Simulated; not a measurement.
# Calculated records

### Simulated STM of Pd(100)-(2x1)-Na surface alloy

The cell holds 8 atoms: 7 Pd and 1 Na. Cell: a = 5.501 Å, b = 2.751 Å, c = 23.567 Å, α = 90.0°, β = 90.0°, γ = 90.0°. Vacuum lies along c.

```yaml
method: plane-wave DFT, r2SCAN, built-in PAW; Tersoff-Hamann images (and 3 further levels or steps)
program: unnamed code
settings_of_one_run: cutoff 500 eV, 12×22×1 k-mesh, Fermi-Dirac occupations, smearing width 0.05 eV, surface Pd(100)-(2x1)-Na surface alloy, biases (-0.2, -0.7, -1.5, 0.2, 0.7, 1.5) V, heights (3.5) Å
cost: 6 runs, 22 min in all on 4 threads of Arm Neoverse V1, shared host (the runs of this entry)
notes: The program’s warnings: xc potential rough in thin density. The in-plane cell was held at the value typed in, not relaxed. Spin-orbit coupling is left out, which matters for the bands of elements this heavy.
work_function: 3.43 eV
filled_states_sample_bias_minus_0p2_v_setpoint_the_mean_density_at_3p5_a: corrugation 0.14 Å, highest over Pd
filled_states_sample_bias_minus_0p7_v_setpoint_the_mean_density_at_3p5_a: corrugation 0.14 Å, highest over Pd
filled_states_sample_bias_minus_1p5_v_setpoint_the_mean_density_at_3p5_a: corrugation 0.12 Å, highest over Pd
empty_states_sample_bias_plus_0p2_v_setpoint_the_mean_density_at_3p5_a: corrugation 0.018 Å, highest over Na
empty_states_sample_bias_plus_0p7_v_setpoint_the_mean_density_at_3p5_a: corrugation 0.0085 Å, too flat to name a site
empty_states_sample_bias_plus_1p5_v_setpoint_the_mean_density_at_3p5_a: corrugation 0.13 Å, highest over Na
```

The bright spots lie over Pd in the filled states and over Na in the empty states, with corrugations from 0.0085 to 0.14 Å. Between 3 and 5 Å the density falls as exp(−2κz) with κ from 0.81 to 1.06 Å⁻¹, so the current drops by a factor of 5.0 to 8.3 per ångström.

[Logs are printed without paths, hosts, clocks, repeated set-up lines and the standing remarks that a program may print on its own settings, such as how far it seeks lower states.]

[Hosts, paths, dates, database ids (printed as entryN), source tags and the programs' standing remarks are cut or masked in the printed files.]
